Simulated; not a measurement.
## InAs (model cell, started as layered BN type): following an unstable mode

Aim: this structure of InAs (model cell, started as layered BN type) is to be tested for unstable modes, and one is followed downhill.

Calculated with an electronic-structure code; DFT r2SCAN, scalar-relativistic, plane waves, PAW; PAW set soft_1.

The structure was built from a prototype and need not be the compound's stable phase.

**1. Set-up**

It takes space group P6_3/mmc (No. 194, hexagonal). The conventional cell has a = 4.599 Å, b = 4.599 Å, c = 6.016 Å, α = 90.00°, β = 90.00°, γ = 120.00°. Nearest to In lie 5 As at 2.66 to 3.01 Å. Nearest to As lie 5 In at 2.66 to 3.01 Å. Farther neighbours are not listed.

**2. Phonons on a q mesh**

The cell comes from relaxations at this level that are not shown. The mesh has a single point along some directions, so zone-edge points there are not solved. Linear response on a 2×2×1 q mesh gives force constants as far as a supercell of that size would.

input.yaml

```yaml
crystal:
  lattice:
    - [4.5991165228, 0.0, 0.0]
    - [-2.2995582614, 3.9829517437, 0.0]
    - [0.0, 0.0, 6.0160170848]
  atoms:
    - { symbol: In, position: [0.3333333333, 0.6666666667, 0.25] }
    - { symbol: In, position: [0.6666666667, 0.3333333333, 0.75] }
    - { symbol: As, position: [0.6666666667, 0.3333333333, 0.25] }
    - { symbol: As, position: [0.3333333333, 0.6666666667, 0.75] }
kpoints:
  mp_grid: { grid: [12, 12, 6] }
hamiltonian:
  xc: r2scan
  pseudopotentials: { kind: paw, paw: { folder: soft_1 } }
scf:
  occupations: { method: methfessel_paxton, width: 0.2 }
output:
  eigenvalues: true
phonons:
  method: dfpt
  qmesh: [2, 2, 1]
  temperatures: { t_max: 1000, t_step: 50 }
  qpath:
    path:
      - [[0.0, 0.0, 0.0], [0.5, 0.0, 0.0], [0.33333333, 0.33333333, 0.0], [0.0, 0.0, 0.0], [0.0, 0.0, 0.5], [0.5, 0.0, 0.5], [0.33333333, 0.33333333, 0.5], [0.0, 0.0, 0.5]]
      - [[0.5, 0.0, 0.5], [0.5, 0.0, 0.0]]
      - [[0.33333333, 0.33333333, 0.5], [0.33333333, 0.33333333, 0.0]]
    npoints: 10
```

Run with:

```console
> dft run input.yaml --threads 4 --pin off --max-ram 10240MiB --backend cpu --events-out ev --progress --plain --runs-dir out
```

Numbers of over 12 decimals in the logs are rounded to 6 here.

What it wrote:

```text
Engine: dft, x86_64-unknown-linux-gnu
Pseudopotentials: kind: paw
Pseudopotential: In, paw, valence charge 13, recommended cutoff 500 eV (meta_gga), soft_1/In.paw
Pseudopotential: As, paw, valence charge 15, recommended cutoff 500 eV (meta_gga), soft_1/As.paw
Functional definition: r2SCAN
  parameter k0 = 0.174
  parameter k1 = 0.065
  parameter a1 = 4.9479
  exchange = r2scan_x(k0 = k0, k1 = k1, a1 = a1)
  correlation = r2scan_c
Crystal: 4 atoms, lattice volume = 110.202 Å³
Basis set: ecut = 500 eV, 2787 PW (Γ), exchange–correlation on 180×180×240 points (125 copies of the dense FFT grid, shifted against one another)
Bands: 34, of which v1, the nominal top of the filled ones, is band 28 counted from 1 (27 counted from 0)
Symmetry: 24 space group operations
k-points: 242 of 864 (irreducible under 2 space group operations, time reversal used)
Non-local potential: In, projectors of the file, l = 0: 2, l = 1: 2, l = 2: 2, l = 3: 1
Non-local potential: As, projectors of the file, l = 0: 2, l = 1: 2, l = 2: 3, l = 3: 1
PAW form: soft (Blöchl's): semilocal exchange-correlation on the pseudo side does not see the compensation charge
PAW frozen core: In, regenerated for the run's functional (the file was generated under x = pbe(κ = 0.804, μ = 0.219515), c = pbe(β = 0.066725))
PAW frozen core: As, regenerated for the run's functional (the file was generated under x = pbe(κ = 0.804, μ = 0.219515), c = pbe(β = 0.066725))
PAW one-centre angular grid: In, 590 points (default); XC on 160 Gauss nodes
PAW one-centre angular grid: As, 590 points (default); XC on 160 Gauss nodes
Initial density: superposition of atomic densities (chi_scale 0.1, normalization cell, long waves kept (reshape's long-wave potential 0.00 eV rms))
Initial wavefunctions: pseudopotential atomic-orbital guess
Functional: x = r2scan, c = r2scan; τ floored in thin density (d = 2e-4 eV/Å³)
iter 1 solved again at ethr=1.57e-3 eV; its pass at ethr=3.10e-3 eV (dr2=8.81e-1 eV) is discarded
SCF iter   1: F=—  HF=-20953.424088 eV  |F-HF|=—  |Δ(HF+E_count)|=         —  Δρ=3.07e-2  dr2=8.84e-1  dr2_τ=1.59e-2  ethr=1.57e-3  ⟨swp⟩=1.0  Hψ=44417  notcnv=0
preconditioner: auto → LDOS  [metal: Δε(μ)=0.045 eV  Ē_g=14.529 eV  σ=0.200 eV  W_gap=0.19  n_scr=22 (ndim 8)  ℏωp=21.2 eV  f_vac=0.058  D(μ)=1.71/eV (n_scr^D=8)  β→1.0]
SCF iter   2: F=—  HF=-20953.415826 eV  |F-HF|=—  |Δ(HF+E_count)|=   8.26e-3  S|Δr|=    0.00e0  Δρ=4.91e-3  dr2=1.39e-2  dr2_τ=1.18e-3  ethr=1.57e-3  ⟨swp⟩=2.4  Hψ=11710  notcnv=0
SCF iter   3: F=—  HF=-20953.422696 eV  |F-HF|=—  |Δ(HF+E_count)|=   6.87e-3  S|Δr|=    0.00e0  Δρ=2.30e-3  dr2=4.81e-3  dr2_τ=5.92e-5  ethr=2.47e-5  ⟨swp⟩=2.0  Hψ=15062  notcnv=0
SCF iter   4: F=—  HF=-20953.419524 eV  |F-HF|=—  |Δ(HF+E_count)|=   3.17e-3  S|Δr|=    0.00e0  Δρ=7.53e-4  dr2=4.77e-4  dr2_τ=4.91e-6  ethr=8.58e-6  ⟨swp⟩=2.0  Hψ=15012  notcnv=0
SCF iter   5: F=—  HF=-20953.419419 eV  |F-HF|=—  |Δ(HF+E_count)|=   1.05e-4  S|Δr|=    0.00e0  Δρ=1.53e-4  dr2=4.12e-5  dr2_τ=4.24e-7  ethr=8.51e-7  ⟨swp⟩=2.0  Hψ=12566  notcnv=0
SCF iter   6: F=—  HF=-20953.419389 eV  |F-HF|=—  |Δ(HF+E_count)|=   2.99e-5  S|Δr|=    0.00e0  Δρ=4.87e-5  dr2=2.97e-6  dr2_τ=2.90e-8  ethr=7.36e-8  ⟨swp⟩=2.0  Hψ=15016  notcnv=0
SCF iter   7: F=—  HF=-20953.419389 eV  |F-HF|=—  |Δ(HF+E_count)|=   3.24e-7  S|Δr|=    0.00e0  Δρ=6.71e-6  dr2=4.03e-8  dr2_τ=9.35e-10  ethr=5.31e-9  ⟨swp⟩=2.0  Hψ=15035  notcnv=0
SCF iter   8: F=—  HF=-20953.419389 eV  |F-HF|=—  |Δ(HF+E_count)|=   4.69e-8  S|Δr|=    0.00e0  Δρ=1.15e-6  dr2=7.60e-10  dr2_τ=4.32e-11  ethr=7.19e-11  ⟨swp⟩=2.0  Hψ=15059  notcnv=0
SCF iter   9: F=—  HF=-20953.419389 eV  |F-HF|=—  |Δ(HF+E_count)|=   2.39e-9  S|Δr|=    0.00e0  Δρ=1.38e-7  dr2=1.19e-11  dr2_τ=5.56e-13  ethr=1.36e-12  ⟨swp⟩=2.0  Hψ=15075  notcnv=0
SCF iter  10: F=-20953.419389 eV  HF=-20953.419389 eV  |F-HF|=7.28e-12  |Δ(HF+E_count)|=  2.91e-11  S|Δr|=    0.00e0  Δρ=1.63e-8  dr2=1.29e-13  dr2_τ=6.27e-15  ethr=1.00e-12  ⟨swp⟩=5.9  Hψ=31617  notcnv=0
the search or the solves at the SCF's close seem to have found levels that the self-consistency loop had missed (the run counts 4). By its estimate they hold under 1e-12 electrons; where the run keeps them, the occupations were computed again with them
SCF 1 converged in 10 iterations: F = -20953.419389 eV  dr2 = 1.29e-13
  greatest PAW one-centre occupation: 0.999 electrons in one spin orbital (limit 2), on the As atom at site 3 (counted from 0), in its partial waves of l = 2
phonons: the bands overlap, so this run is a metal and interpolates without the dipole-dipole term. If the crystal is really an insulator or semiconductor, its LO-TO splitting is missing
DFPT response loops at Γ: preconditioner auto → Kerker (q_TF=auto, 2.437 Å⁻¹) (partly filled bands, converged f_vac=0.117); β = 1.00, the filter's whole step (`scf.mixing.beta` (0.50) is not read by the response loops under this deck's `scf.mixing.preconditioner`; to damp them name `kerker` or `kerker_dos`, under which they read `scf.mixing.beta`, and type it under 1.00, their step now; both keys bind the ground state too); Broyden in place of MSR1
NSCF: frozen V_eff on 76 k-points
NSCF: frozen V_eff on 344 k-points
DFPT response loops at q = (0, -0.5, 0) (fractional): mixed as the last ones told, above
SCF converged after 10 iterations
Stability not checked: this state was not tested for a lower state beside it, because cold or Methfessel-Paxton smearing, or corrected tetrahedra, fill the levels in a way that the test cannot read (fill_not_monotonic; see scf.lower_state_search)
Free energy (F): -20953.419389 eV
Harris-Foulkes:  -20953.419389 eV  (|F-HF|=7.28e-12)
Internal energy: -20953.419601 eV  (E = F + TS)
E sigma→0 (E₀):  -20953.419442 eV
Entropy (-TS):   0.000212 eV (0.053 meV/atom)
Fermi energy:    7.709631 eV
--- Per-component energies (eV) ---
  E_band       = -664.194323
  E_kinetic    = 630.575205
  E_local      = -6912.667845  (includes V_loc(G=0)·N_el)
  E_nonlocal   = -131.116496
  E_hartree    = 3447.220082
  E_xc         = -394.331552
  E_vxc        = -344.270276  (∫ρ·V_xc dr)
  E_paw        = -12521.090303  (= ΣΔE_a)
  E_vpaw       = -822.261695  (= ΣTr[D̂ρ^β])
  E_aug_tail   = -0.000150  (compensation charges beyond the density's cutoff)
  E_vtau       = 21.106777  (kinetic-family band-sum trace: ∫τ·v_τ [+ j·A + Jᵃ·Aᵃ] dr)
  E_ewald      = -5071.024854
  E_core_change = -0.983689  (= ΣΔE_core)
  E_smearing   = 0.000212  (= −TS)
  E_closure    = 0.000000  (closes the sum)
  Σ components = -20953.419389   (vs F -20953.419389, Δ=0.00e0)
--- Band table (eV; the first three rows and the last of 242) ---
  k-point 0: bands = [... 24 lower, 5.6414, 5.6414, 7.2017, 7.2017, 7.5507, 7.9494, 10.9659, 10.9659, ... 2 higher]
  k-point 1: bands = [... 24 lower, 5.7329, 5.8511, 6.5148, 7.0864, 7.0864, 9.1046, 10.9775, 10.9775, ... 2 higher]
  k-point 2: bands = [... 24 lower, 5.9920, 5.9920, 6.7749, 6.7749, 6.8182, 9.7339, 11.1160, 11.1160, ... 2 higher]
  k-point 241: bands = [... 24 lower, 4.5494, 4.5494, 7.6123, 7.6123, 10.6910, 10.6910, 11.3785, 11.3785, ... 2 higher]
--- Phonons (Γ-DFPT): 4 representative perturbations + reference, on 242 of 864 k-points (Σ response iterations 34) ---
  k mesh reduced under 2 symmetry operations, with k and −k counted as one. Each operation leaves every solved perturbation unchanged. A smaller set is not considered because the functional reads the kinetic-energy density
  ASR residual: 1.666e-4 → 0.000e0 eV/Å²; symmetrization residual: 1.204e-4 eV/Å²
  ASR residual per site (eV/Å²): 3.67e-5 3.67e-5 1.67e-4 1.67e-4
  Γ frequencies (cm⁻¹): -120.92 0.00 0.00 0.00 8.77 49.80 49.80 53.93 211.68 211.68 212.67 212.67
--- Phonons (arbitrary-q DFPT): 2 irreducible q on the 2×2×1 mesh ---
  q = [0.0000, 0.0000, 0.0000] (star 1, of the zone-centre solve; hermiticity 3.09e-5, symmetrization 7.82e-10): -120.92 -0.00 -0.00 0.00 8.77 49.80 49.80 53.93 211.68 211.68 212.67 212.67
  q = [0.0000, -0.5000, 0.0000] (star 3, 6 solved perturbations on 172 of 864 k-point pairs; hermiticity 2.69e-5, symmetrization 4.98e-13): -94.95 -58.71 28.09 56.70 59.63 60.02 134.28 139.93 181.58 191.54 199.46 209.39
  sum rule: each row above includes the acoustic sum rule's correction from the zone centre's row sums; it moved no ω² by more than (0.78 cm⁻¹)²
  mesh force constants: q→R imaginary residual 1.62e-17; ASR residual 1.666e-4 → 0.000e0 eV/Å²; symmetrization residual 1.155e-14 eV/Å²
  interpolated dispersion: 93 rows × 12 modes
  density of states and harmonic sums: on the 16×16×10 q-mesh, interpolated from the force constants of a 2×2×1 supercell (no non-analytic term)
  largest difference from the sums on the solved wave vectors: F 1.23e-1 eV, S 1.66e-4 and C_V 4.56e-5 eV/K
  zero-point energy: 0.074758 eV/cell   skipped modes (ω ≤ 0): 361, of them read as no rigid motion or as one in doubt: 358 (1.997e0 modes/cell left out, lowest -120.92 cm⁻¹)   left out of the sums: 1.67e-1 of the cell's modes: C_V's classical limit lies that fraction below 3 k_B per atom; for a crystal, a wire or a layer, F and S can be off by more, and a phonons.interpolated_qmesh denser along its periods is the remedy for the sampling
```

The job ended after 14 min (4 threads of Intel Xeon Platinum 8375C at 2.90GHz (Ice Lake), shared host; peak memory 5.1 GiB).

Numbers from this step:

```yaml
volume_per_atom: 27.55 Å³
gap_on_the_k_mesh: 0 eV
sum_rule_residual_before_enforcement: 1.67e-4 eV/Å²
point_group: 6/mmm
highest_optical_mode_at_the_zone_centre_no_lo_to_term: 212.7 cm⁻¹
lowest_optical_zone_centre_mode: -120.9 cm⁻¹
lowest_mode_on_the_q_mesh_acoustic_modes_at_gamma_apart: -120.9 cm⁻¹
highest_frequency_at_a_solved_wavevector_no_lo_to_term_at_gamma: 212.7 cm⁻¹
```

Frequencies (cm⁻¹) solved at each irreducible wavevector; negative means imaginary. Frequencies by wavevector, by row:

```csv
q in reciprocal lattice units,star,mode 1,mode 2,mode 3,mode 4,mode 10,mode 11,mode 12
0 0 0,1,-120.9,0,0,0,211.7,212.7,212.7
0 -0.5 0,3,-95,-58.7,28.1,56.7,191.5,199.5,209.4
```

Symmetry leaves 2 wavevectors to solve. The lowest mode among them, the acoustic zeros apart, lies at Γ and is imaginary, 120.9i cm⁻¹, so the energy falls along it.

**3. The mode frozen in, largest atomic shift 0 Å**

The mode followed lies at q = (0, -0.5, 0) with frequency 95.0i cm⁻¹, one of the unstable modes though not the softest. At small amplitude the distorted cell has space group no. 58 by a symmetry search on the positions. The undistorted cell that holds it gives the zero of energy on the same k mesh.

System of this step: InAs (model cell, started as layered BN type). The structure is hexagonal, space group P6_3/mmc (No. 194). Conventional cell: a = 4.599 Å, b = 4.599 Å, c = 6.016 Å, α = 90.00°, β = 90.00°, γ = 120.00°. Nearest to In lie 5 As at 2.66 to 3.01 Å. Nearest to As lie 5 In at 2.66 to 3.01 Å. Farther neighbours are not listed.

input.yaml

```yaml
crystal:
  lattice:
    - [-4.5991165228, 0.0, 0.0]
    - [0.0, 0.0, -6.0160170848]
    - [0.0, -7.9659034874, 0.0]
  atoms:
    - { symbol: In, position: [0.5, 0.75, 0.1666666667] }
    - { symbol: In, position: [0.0, 0.75, 0.6666666667] }
    - { symbol: In, position: [1.0, 0.25, 0.3333333333] }
    - { symbol: In, position: [0.5, 0.25, 0.8333333333] }
    - { symbol: As, position: [1.0, 0.75, 0.3333333333] }
    - { symbol: As, position: [0.5, 0.75, 0.8333333333] }
    - { symbol: As, position: [0.5, 0.25, 0.1666666667] }
    - { symbol: As, position: [0.0, 0.25, 0.6666666667] }
kpoints:
  mp_grid: { grid: [8, 6, 6] }
hamiltonian:
  xc: r2scan
  pseudopotentials: { kind: paw, paw: { folder: soft_1 } }
scf:
  occupations: { method: methfessel_paxton, width: 0.2 }
output:
  forces: true
  stress: true
  eigenvalues: true
```

What it wrote:

```text
[...]
Crystal: 8 atoms, lattice volume = 220.404 Å³
Basis set: ecut = 500 eV, 5565 PW (Γ), exchange–correlation on 144×180×240 points (64 copies of the dense FFT grid, shifted against one another)
Bands: 68, of which v1, the nominal top of the filled ones, is band 56 counted from 1 (55 counted from 0)
Symmetry: 16 space group operations
[...]
k-points: 80 of 288
[...]
k-point 0: bands = [... 52 lower, 5.9469, 6.3327, 7.2022, 7.2030, 7.5512, 7.7357, 7.9520, 10.1911, ... 8 higher]
  k-point 1: bands = [... 52 lower, 6.2919, 6.3848, 6.6283, 7.1429, 7.7723, 7.8542, 8.4256, 10.1907, ... 8 higher]
  k-point 2: bands = [... 52 lower, 6.5321, 6.6475, 6.9731, 7.4436, 7.5732, 7.8498, 9.3203, 10.1467, ... 8 higher]
  k-point 79: bands = [... 52 lower, 7.1406, 7.1406, 7.1406, 7.1406, 9.5965, 9.5965, 9.5965, 9.5965, ... 8 higher]
[key lines of the parts left out:]
SCF converged after 8 iterations
Free energy (F): -41906.836417 eV
Fermi energy:    7.720319 eV
P = ⅓ Tr σ = -0.0216 GPa (-0.216 kbar)
```

The job ended after 22 s (4 threads; peak memory 1.9 GiB; 86 s of CPU time).

Numbers from this step:

- pressure: -0.02159 GPa
- energy from the undistorted cell: 0 meV/atom

The run ends at a pressure of -0.02 GPa, with forces up to 0.0054 eV/Å.

**4. The mode frozen in, largest atomic shift 0.14 Å**

The atoms are moved along the unstable eigenvector, the largest shift by 0.14 Å, with the cell fixed.

input.yaml, the sections that differ from step 3:

```yaml
crystal:
  lattice:
    - [-4.5991165228, 0.0, 0.0]
    - [0.0, 0.0, -6.0160170848]
    - [0.0, -7.9659034874, 0.0]
  atoms:
    - { symbol: In, position: [0.5, 0.7723652107, 0.1666666667] }
    - { symbol: In, position: [0.0, 0.7276347893, 0.6666666667] }
    - { symbol: In, position: [1.0, 0.2723652107, 0.3333333333] }
    - { symbol: In, position: [0.5, 0.2276347893, 0.8333333333] }
    - { symbol: As, position: [1.0, 0.7267287895, 0.3333333333] }
    - { symbol: As, position: [0.5, 0.7732712105, 0.8333333333] }
    - { symbol: As, position: [0.5, 0.2267287895, 0.1666666667] }
    - { symbol: As, position: [0.0, 0.2732712105, 0.6666666667] }
# kpoints, hamiltonian, scf, output: as in step 3
```

What it wrote:

```text
[...]
Crystal: 8 atoms, lattice volume = 220.404 Å³
Basis set: ecut = 500 eV, 5565 PW (Γ), exchange–correlation on 144×180×240 points (64 copies of the dense FFT grid, shifted against one another)
Bands: 68, of which v1, the nominal top of the filled ones, is band 56 counted from 1 (55 counted from 0)
Symmetry: 8 space group operations
[...]
k-points: 80 of 288
[...]
k-point 0: bands = [... 52 lower, 6.1353, 6.4232, 7.2484, 7.2498, 7.5764, 7.7728, 7.8701, 10.2261, ... 8 higher]
  k-point 1: bands = [... 52 lower, 6.3700, 6.4741, 6.9486, 7.1967, 7.6925, 7.8821, 8.4502, 10.2243, ... 8 higher]
  k-point 2: bands = [... 52 lower, 6.3964, 6.6175, 7.0403, 7.3931, 7.6663, 7.9638, 9.3408, 10.1762, ... 8 higher]
  k-point 79: bands = [... 52 lower, 6.9258, 6.9258, 7.0950, 7.0950, 9.2559, 9.2559, 9.9210, 9.9210, ... 8 higher]
[key lines of the parts left out:]
SCF converged after 8 iterations
Free energy (F): -41906.979963 eV
Fermi energy:    7.665940 eV
P = ⅓ Tr σ = 0.9825 GPa (9.825 kbar)
```

It took 23 s on 4 threads; peak memory 1.9 GiB.

Numbers from this step:

```
pressure                         : 0.9825 GPa
energy from the undistorted cell : -17.84 meV/atom
```

The energy, extrapolated to zero smearing, is -17.84 meV/atom against the undistorted cell.

The run ends at a pressure of 0.98 GPa, with forces up to 0.20 eV/Å.

**5. Energy along the mode, all amplitudes (two of the runs are shown above)**

An imaginary frequency means negative curvature, so the energy should fall and then rise again as anharmonic terms take over.

This step gave:

| Quantity | Value |
| --- | --- |
| depth at the lowest point sampled | 17.84 meV/atom |
| largest atomic shift at that point | 0.14 Å |

Table of energy from the parent by largest atomic shift:

| largest atomic shift (Å) | energy from the parent (meV/atom) |
| --- | --- |
| 0.000 | 0 |
| 0.040 | -2.40 |
| 0.080 | -8.54 |
| 0.140 | -17.8 |
| 0.220 | -4.82 |
| 0.320 | 135 |

Displacement at unit largest shift by atom:

```csv
atom,x (Å),y (Å),z (Å),size
In1,0.00,0.00,-0.96,0.96
In2,0.00,0.00,0.96,0.96
In3,0.00,0.00,-0.96,0.96
In4,0.00,0.00,0.96,0.96
As5,0.00,0.00,1.00,1.00
As6,0.00,0.00,-1.00,1.00
As7,0.00,0.00,1.00,1.00
As8,0.00,0.00,-1.00,1.00
```

The lowest of the steps tried is at 0.14 Å, 17.8 meV/atom below the parent; the bottom of the well need not coincide with a step.

(Continued in part 2 of 3.)

[Logs are printed without paths, hosts, clocks, repeated set-up lines and the standing remarks that a program may print on its own settings, such as how far it seeks lower states.]

[Hosts, paths, dates, database ids (printed as entryN), source tags and the programs' standing remarks are cut or masked in the printed files.]
